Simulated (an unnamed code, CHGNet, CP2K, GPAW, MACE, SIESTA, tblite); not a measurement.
# Codes compared on random start for liquid PbCl2 at 800 K (105 atoms)

How near do other programs and methods come to a plane-wave reference for random start for liquid PbCl2 at 800 K (105 atoms)? A plane-wave run serves as the reference.

Calculated with the unnamed code; Kohn-Sham DFT, PBE, PAW, plane waves.

### Step 1. The starting structure

The cell holds 105 atoms: 35 Pb and 70 Cl. Its edges and angles: a = 14.874 Å, b = 14.874 Å, c = 14.874 Å, α = 90.0°, β = 90.0°, γ = 90.0°. 105 atoms (35 Pb, 70 Cl) packed at random in a cube at 4.91 g/cm³ and pushed apart as soft spheres, cations and anions kept from their own kind; a start for melting by ab initio MD, not an equilibrated structure. The density is the measured one of the melt at 800 K (4.912 g/cm³). Then every atom was moved at random, 0.03 Å r.m.s. a Cartesian component.

### Step 2. Reference: unnamed code, plane waves

The PAW files are the set soft_2.

The input, input.yaml:

```yaml
crystal:
  lattice:
    - [14.8737, 0.0, 0.0]
    - [0.0, 14.8737, 0.0]
    - [0.0, 0.0, 14.8737]
  atoms:
    - { symbol: Pb, position: [0.32034, 0.82915, 0.31946] }
    - { symbol: Pb, position: [0.23162, 0.9998, 0.12535] }
    - { symbol: Pb, position: [0.79288, 0.35759, 0.29398] }
    - { symbol: Pb, position: [0.31942, 0.55173, 0.48295] }
    [... 95 atom lines left out ...]
    - { symbol: Cl, position: [0.90889, 0.35017, 0.8381] }
    - { symbol: Cl, position: [0.87842, 0.98289, 0.5767] }
    - { symbol: Cl, position: [0.82728, 0.56559, 0.67152] }
    - { symbol: Cl, position: [0.27644, 0.7307, 0.44716] }
    - { symbol: Cl, position: [0.83427, 0.79182, 0.81379] }
    - { symbol: Cl, position: [0.33527, 0.54944, 0.65098] }
kpoints:
  mp_grid: { grid: [1, 1, 1] }
hamiltonian:
  xc: pbe
scf:
  occupations: { method: fermi_dirac, width: 0.05 }
output:
  forces: true
  eigenvalues: true
  populations: true
  stress: true
```

Run with:

```bash
$ dft run input.yaml --threads 4 --pin off --max-ram 8192MiB --backend cpu --events-out ev --progress --plain --runs-dir out
```

The program printed:

```text
[...]
Pseudopotentials: kind: paw
Pseudopotential: Pb, paw, valence charge 14, recommended cutoff 420 eV (normal), Pb.paw
Pseudopotential: Cl, paw, valence charge 7, recommended cutoff 420 eV (normal), Cl.paw
[... 5 lines on functional and potentials left out ...]
Crystal: 105 atoms, lattice volume = 3290.463 Å³
Basis set: ecut = 420 eV, 64229 PW (Γ), exchange–correlation on 200×200×200 points (8 copies of the dense FFT grid, shifted against one another)
Bands: 595, of which v1, the nominal top of the filled ones, is band 490 counted from 1 (489 counted from 0)
Symmetry: 1 space group operations
Space group: P1 (ITA 1), of the structure as read, at distance tolerance 1.5e-4 Å
k-points: 1
[... 5 lines on functional and potentials left out ...]
Initial density: superposition of atomic densities (neutral atoms: chi_scale 0, normalization atom), corrected by the library's trained network
Initial wavefunctions: pseudopotential atomic-orbital guess
[...]
SCF iter   1: F=—  HF=-492338.541663 eV  |F-HF|=—  |Δ(HF+E_count)|=         —  Δρ=5.88e-3  dr2=7.87e0  ethr=1.77e-3  ⟨swp⟩=7.0  Hψ=2940  notcnv=0  defer=56
preconditioner: auto → LDOS  [insulator: Δε(μ)=0.335 eV  Ē_g=13.376 eV  σ=0.050 eV  W_gap=0.66  n_scr=618 (ndim 8)  ℏωp=20.3 eV  f_vac=0.119  D(μ)=31.14/eV (n_scr^D=122)  ε∞_Penn≈3.3  β→1.0]
[...]
SCF iter  22: F=—  HF=-492337.600375 eV  |F-HF|=—  |Δ(HF+E_count)|=   1.43e-8  Δρ=1.51e-6  dr2=1.81e-7  ethr=3.02e-11  ⟨swp⟩=2.0  Hψ=965  notcnv=0  defer=86
SCF iter  23: F=-492337.600375 eV  HF=-492337.600375 eV  |F-HF|=8.71e-8  |Δ(HF+E_count)|=   1.45e-8  Δρ=1.13e-6  dr2=9.90e-8  ethr=1.02e-11  ⟨swp⟩=13.0  Hψ=3397  notcnv=0
SCF 1 converged in 23 iterations: F = -492337.600375 eV  dr2 = 9.90e-8
[...]
SCF converged after 23 iterations
Free energy (F): -492337.600375 eV
Harris-Foulkes:  -492337.600375 eV  (|F-HF|=8.71e-8)
Internal energy: -492337.174618 eV  (E = F + TS)
E sigma→0 (E₀):  -492337.387496 eV
Entropy (-TS):   -0.425757 eV (-4.055 meV/atom)
Fermi energy:    4.178379 eV
--- Per-component energies (eV) ---
[...]
Σ components = -492337.600375   (vs F -492337.600375, Δ=0.00e0)
--- Forces (eV/Å), atoms counted from 1 ---
  atom   1  Pb     2.29803972    -2.86425047    -0.96253599
  atom   2  Pb     4.96213780     1.52092336    -0.07913700
  atom   3  Pb     0.49822444     0.64016621     1.22706615
  atom   4  Pb     0.18563206    -0.21278942    -0.56563492
[...]
atom 105  Cl     0.43119668     0.60266688     0.45922641
  max |Σ_I F_I| component: 5.77e-5 eV/Å
--- Stress (GPa, compression-positive) ---
        7.782782      -0.581617       0.166478
       -0.581617       6.735928      -0.275318
        0.166478      -0.275318       7.198342
  P = ⅓ Tr σ = 7.2390 GPa (72.390 kbar)
--- Band table (eV) ---
  k-point 0: bands = ["-15.3901", "-15.3390", "-14.8512", "-14.7885", [... 579 levels ...], "9.4120", "9.4305", "9.5026", "9.5974", "9.6502", "9.7838", "9.8538", "9.8983", "9.9075", "10.0280", "10.0626", "10.1557"]
--- Löwdin populations: 105 sites ---
  site symbol       q [e]
     0     Pb     13.2322
     1     Pb     13.4076
     2     Pb     13.2962
[...]
104     Cl      7.3482
  spilling = 0.004489 (of n_electrons = 980.000000)
```

It took 2.5 min on 4 threads of Arm Neoverse V1, shared host; peak memory 4.7 GiB; 9.7 min of CPU time.

The run gave:

```
free energy                             : -492337.6004 eV
free energy per atom                    : -4688.9295 eV/atom
SCF cycles                              : 23
pressure                                : 7.239 GPa
r.m.s. force component                  : 1.322 eV/Å
longest force                           : 5.191 eV/Å
Fermi energy                            : 4.178 eV
levels partly filled by over 2 per cent : 10
spilling of the projection              : 0.004489
```

Neighbours are counted within 3.12 Å (Cl-Pb).

Length of the force by element and coordination:

| element | coordination | atoms | mean length of the force (eV/Å) | spread | least | most |
| --- | --- | --- | --- | --- | --- | --- |
| Cl | all | 70 | 1.56 | 1.07 | 0.115 | 4.52 |
| Cl | 0 | 7 | 0.438 | 0.275 | 0.115 | 0.964 |
| Cl | 1 | 26 | 1.13 | 0.771 | 0.206 | 3.34 |
| Cl | 2 | 28 | 1.75 | 0.928 | 0.326 | 3.96 |
| Cl | 3 | 9 | 3.06 | 0.808 | 2.03 | 4.52 |
| Pb | all | 35 | 2.68 | 1.18 | 0.632 | 5.19 |
| Pb | 2 | 9 | 1.78 | 0.766 | 0.680 | 2.90 |
| Pb | 3 | 16 | 3.11 | 1.14 | 0.632 | 5.19 |
| Pb | 4 | 7 | 2.68 | 1.24 | 1.27 | 4.57 |
| Pb | 5 | 3 | 3.05 | 0.633 | 2.36 | 3.89 |

Löwdin charges by element and coordination (they lack the spilled electrons, 0.042 e an atom on average):

| element | coordination | atoms | mean charge (e) | spread | least | most |
| --- | --- | --- | --- | --- | --- | --- |
| Cl | all | 70 | -0.293 | 0.105 | -0.575 | -0.061 |
| Cl | 0 | 7 | -0.454 | 0.0663 | -0.575 | -0.385 |
| Cl | 1 | 26 | -0.340 | 0.0579 | -0.463 | -0.217 |
| Cl | 2 | 28 | -0.255 | 0.0751 | -0.445 | -0.0737 |
| Cl | 3 | 9 | -0.148 | 0.061 | -0.253 | -0.061 |
| Pb | all | 35 | 0.711 | 0.0923 | 0.511 | 0.889 |
| Pb | 2 | 9 | 0.717 | 0.113 | 0.511 | 0.875 |
| Pb | 3 | 16 | 0.685 | 0.0844 | 0.522 | 0.866 |
| Pb | 4 | 7 | 0.745 | 0.0468 | 0.669 | 0.807 |
| Pb | 5 | 3 | 0.754 | 0.099 | 0.654 | 0.889 |

The levels nearest the highest filled one (over half full), pooled over k-points and spins:

| level less the highest filled one (eV) | occupation |
| --- | --- |
| -0.139 | 1.89 |
| -0.0928 | 1.75 |
| -0.0792 | 1.68 |
| -0.0544 | 1.52 |
| -0.0429 | 1.44 |
| 0 | 1.04 |
| 0.0431 | 0.627 |
| 0.111 | 0.209 |
| 0.270 | 0.01 |
| 0.460 | 0 |
| 0.560 | 0 |
| 0.694 | 0 |

The run ends at a pressure of 7.24 GPa, with forces up to 5.2 eV/Å.

### Step 3. Local order

Density 4.91 g/cm³, 31.34 Å³ an atom.

g(r), total and by pair (bins of 0.2 Å):

| r (Å) | total | Cl-Cl | Cl-Pb | Pb-Pb |
| --- | --- | --- | --- | --- |
| 2.30 | 0.42 | 0.00 | 0.95 | 0.00 |
| 2.50 | 2.23 | 0.00 | 5.02 | 0.00 |
| 2.70 | 0.68 | 0.00 | 1.53 | 0.00 |
| 2.90 | 0.42 | 0.00 | 0.94 | 0.00 |
| 3.10 | 0.32 | 0.00 | 0.72 | 0.00 |
| 3.30 | 0.60 | 0.70 | 0.64 | 0.00 |
| 3.50 | 3.29 | 5.44 | 0.99 | 3.84 |
| 3.70 | 1.15 | 1.44 | 0.90 | 0.94 |
| 3.90 | 1.15 | 1.30 | 1.02 | 0.99 |
| 4.10 | 0.95 | 0.86 | 0.86 | 1.67 |
| 4.30 | 0.82 | 0.70 | 0.81 | 1.39 |
| 4.50 | 0.92 | 0.89 | 0.90 | 1.06 |
| 4.70 | 0.80 | 0.66 | 0.84 | 1.16 |
| 4.90 | 0.89 | 0.62 | 1.20 | 0.73 |
| 5.10 | 0.91 | 0.80 | 1.15 | 0.41 |
| 5.30 | 0.97 | 0.99 | 1.03 | 0.68 |
| 5.50 | 1.06 | 0.97 | 1.15 | 1.06 |
| 5.70 | 1.09 | 0.99 | 1.20 | 1.06 |
| 5.90 | 0.90 | 0.98 | 0.83 | 0.86 |
| 6.10 | 0.94 | 0.92 | 0.95 | 1.04 |
| 6.30 | 0.99 | 1.13 | 0.89 | 0.81 |
| 6.50 | 1.02 | 1.01 | 1.01 | 1.11 |
| 6.70 | 1.13 | 1.31 | 0.94 | 1.14 |
| 6.90 | 1.08 | 1.06 | 1.03 | 1.44 |
| 7.10 | 0.97 | 0.92 | 0.99 | 1.02 |
| 7.30 | 0.95 | 0.91 | 0.98 | 1.00 |

Bonds by pair of elements; cutoffs follow the first minimum of g(r), held within bounds set by covalent radii, and pairs that aren't listed don't count as bonded:

| pair A-B | cutoff (Å) | bonds | mean length (Å) | spread (Å) | shortest (Å) | B about A | A about B |
| --- | --- | --- | --- | --- | --- | --- | --- |
| Cl-Pb | 3.12 | 109 | 2.60 | 0.21 | 2.34 | 1.56 | 3.11 |

How many atoms have how many bonded neighbours:

| element | mean | 0 | 1 | 2 | 3 | 4 | 5 |
| --- | --- | --- | --- | --- | --- | --- | --- |
| Cl | 1.56 | 7 | 26 | 28 | 9 | 0 | 0 |
| Pb | 3.11 | 0 | 0 | 9 | 16 | 7 | 3 |

### Step 4. The ladder

The programs:
- CHGNet: machine-learned potential, published weights.
- CP2K 2026.2: Gaussian basis with GTH pseudopotentials and a plane-wave density; labels give functional, basis (MOLOPT sets; SR short-range, UZH the newer set with its own potentials), grid cutoff/relative cutoff and solver (OT: orbital transformation; TRS4, TC2, SIGN: linear-scaling purification with its sparsity filter), or its built-in tight binding.
- GPAW 26.7.0: PAW with atomic orbitals (LCAO), plane waves or a real-space grid of spacing h.
- MACE: machine-learned potential, published weights.
- SIESTA 5.4.2: numerical atomic orbitals, whose automatically made sets are far from complete, with PseudoDojo norm-conserving potentials that we converted to its format (checked against plane waves on the same files for H, C, O, Si, Ge and Ca alone); labels give functional, basis size, energy shift and mesh cutoff.
- tblite 0.8.0: extended tight binding, driven from Python.

All use the same cell and atoms; the electronic-structure runs use the same k-mesh, and an electronic temperature of 580 K (0.05 eV) where levels are smeared.

Differences are against the plane-wave reference, forces as r.m.s. over components; share is that over the reference's r.m.s. force, slope the least-squares factor from reference forces to these. Total energies of different programs have different zeros and aren't compared.

| run | Δ force, r.m.s. (meV/Å) | share (%) | slope | Δ pressure (GPa) | cores | CPU time | memory (GiB) |
| --- | --- | --- | --- | --- | --- | --- | --- |
| reference | - | - | - | - | 4 | 9.7 min | 4.7 |
| CHGNet 0.3.0 potential | 377 | 28.5 | 0.803 | -0.391 | 1 | - | - |
| CHGNet r2SCAN potential | 550 | 41.6 | 0.618 | -3.04 | 1 | - | - |
| CP2K PBE, DZVP-UZH, 350/50 Ry, diagonalisation | 141 | 10.7 | 1.087 | 0.937 | 4 | - | - |
| GPAW LDA, LCAO dzp, h 0.2 Å | 79.6 | 6.02 | 1.009 | - | 1 | - | - |
| GPAW PBE, LCAO dzp, h 0.15 Å | 186 | 14.1 | 1.113 | - | 1 | - | - |
| GPAW PBE, LCAO dzp, h 0.2 Å | 186 | 14.1 | 1.113 | - | 1 | - | - |
| GPAW PBE, LCAO sz(dzp), h 0.2 Å (coarse) | 656 | 49.7 | 1.370 | - | 1 | - | - |
| MACE MP-0b2 small potential | 322 | 24.3 | 0.835 | -1.12 | 1 | - | - |
| SIESTA PBE, DZP, shift 0.01 Ry, mesh 300 Ry | 232 | 17.6 | 1.134 | -0.661 | 2 | - | - |
| tblite GFN1-xTB | 340 | 25.7 | 0.929 | -4.02 | 1 | - | - |

Rows marked coarse were listed beforehand as settings not expected to be converged; some can still land near the reference.

CPU time is summed over cores on a shared host, where runs went side by side, so it is rough.

Mean charges by element (e), by run and scheme:

| run | scheme | Pb | Cl |
| --- | --- | --- | --- |
| reference | Löwdin | +0.71 | -0.29 |
| CP2K PBE, DZVP-UZH, 350/50 Ry, diagonalisation | Mulliken | +0.69 | -0.34 |
| CP2K PBE, DZVP-UZH, 350/50 Ry, diagonalisation | Hirshfeld | +0.37 | -0.18 |
| SIESTA PBE, DZP, shift 0.01 Ry, mesh 300 Ry | Hirshfeld | +0.34 | -0.17 |
| tblite GFN1-xTB | Mulliken | +0.72 | -0.36 |

The reference's Löwdin charges lack the electrons that the projection spills, 0.042 e an atom on average.

Within one program, basis, potentials and functional, energies share a zero. Each run against its twin at the usual cutoff or grid and solver:

| run | twin | Δ energy (meV/atom) | Δ force, r.m.s. (meV/Å) |
| --- | --- | --- | --- |
| GPAW PBE, LCAO dzp, h 0.15 Å | LCAO dzp, h 0.2 Å | -37.1 | 11.4 |

A second geometry, displaced anew (every atom was moved at random, 0.08 Å r.m.s. a Cartesian component), gives an energy difference that all programs can be tested on. The reference puts it at 38.95 meV/atom.

| run | energy less the first geometry's (meV/atom) | error (meV/atom) | force share at the second geometry (%) |
| --- | --- | --- | --- |
| CHGNet 0.3.0 potential | 30.83 | -8.12 | 23.9 |
| CHGNet r2SCAN potential | 24.90 | -14.1 | 37.4 |
| CP2K PBE, DZVP-UZH, 350/50 Ry, diagonalisation | 39.52 | 0.573 | 7.71 |
| GPAW PBE, LCAO dzp, h 0.2 Å | 40.87 | 1.92 | 11.8 |
| tblite GFN1-xTB | 35.92 | -3.03 | 19.0 |
| SIESTA PBE, DZP, shift 0.01 Ry, mesh 300 Ry | 43.77 | 4.82 | 15.2 |
| MACE MP-0b2 small potential | 40.57 | 1.62 | 15.8 |
| GPAW LDA, LCAO dzp, h 0.2 Å | 39.49 | 0.537 | 5.17 |
| GPAW PBE, LCAO sz(dzp), h 0.2 Å | 47.84 | 8.89 | 42.1 |
| GPAW PBE, LCAO dzp, h 0.15 Å | 40.93 | 1.98 | 11.7 |

### Step 5. What came out

| Quantity | Value |
| --- | --- |
| reference r.m.s. force component | 1.32 eV/Å |
| nearest in forces | GPAW LDA, LCAO dzp, h 0.2 Å, 6.0 % |
| farthest in forces | GPAW PBE, LCAO sz(dzp), h 0.2 Å (coarse), 50 % |

**Reading.** The PBE runs in local orbitals, coarse settings apart, differ by 11 % (CP2K PBE, DZVP-UZH, 350/50 Ry, diagonalisation) to 18 % (SIESTA PBE, DZP, shift 0.01 Ry, mesh 300 Ry); basis, grid and potentials can all enter. Tight binding differs by 26 % (tblite GFN1-xTB); it is another model, with fitted parameters of its own, and the xTB methods hold dispersion. Machine-learned potentials differ by 24 % (MACE MP-0b2 small potential) to 42 % (CHGNet r2SCAN potential); they were trained on other programs' data, some at another functional. Among those trained on PBE data the slope goes as low as 0.80, which softening far from their training structures can give, though the reference's k-sampling is untested too. Rows with another functional or a dispersion term differ by 6.0 % (GPAW LDA, LCAO dzp, h 0.2 Å), which mixes the change of model with differences of basis and potentials. Runs with settings chosen to be coarse differ by 50 % (GPAW PBE, LCAO sz(dzp), h 0.2 Å), their programs' other errors included. The tblite GFN1-xTB pressure misses by -4.0 GPa. GPAW PBE, LCAO sz(dzp), h 0.2 Å stiffens the forces by a factor of 1.37 while following their directions (correlation 0.972); the slopes of the 4 GPAW runs lie between 1.01 and 1.37. Charges hang on model, scheme and program or settings: among these rows the mean for Pb runs from +0.34 to +0.72 e. The energy difference between the two geometries, 39.0 meV/atom in the reference, is met best by GPAW LDA, LCAO dzp, h 0.2 Å (+0.537) and worst by CHGNet r2SCAN potential (-14.1). In the reference: 10 levels are partly filled, by over 2 % (at Γ alone): at this level the cell shows no clear gap. In the reference: forces differ by site in this geometry: Cl atoms with 3 neighbours bear 3.1 eV/Å on average, against 1.7 eV/Å for those with 2. Periodic xTB results under one method name differ between programs and library versions. The potentials hold different valence shells: 980 electrons in the reference, 630 in CP2K with DZVP-UZH; this bears on differences. Machine-learned potentials mimic data converged in k, so the reference's own k-point error enters their differences. The reference's pressure of 7.2 GPa belongs to a cell and atoms that aren't relaxed at this level. The electronic-structure runs sample only Γ, in a cell whose shortest periodic width is 15 Å, which is coarse for a cell with partly filled levels. Spin–orbit coupling is left out, which matters for the levels of the heavy elements.

[Also dropped from logs without a mark: logging warnings of Python, and SIESTA's first energy breakdown and zero terms.]

[Logs are printed without paths, hosts, clocks, repeated set-up lines and the standing remarks that a program may print on its own settings, such as how far it seeks lower states.]

[Hosts, paths, dates, database ids (printed as entryN), source tags and the programs' standing remarks are cut or masked in the printed files.]
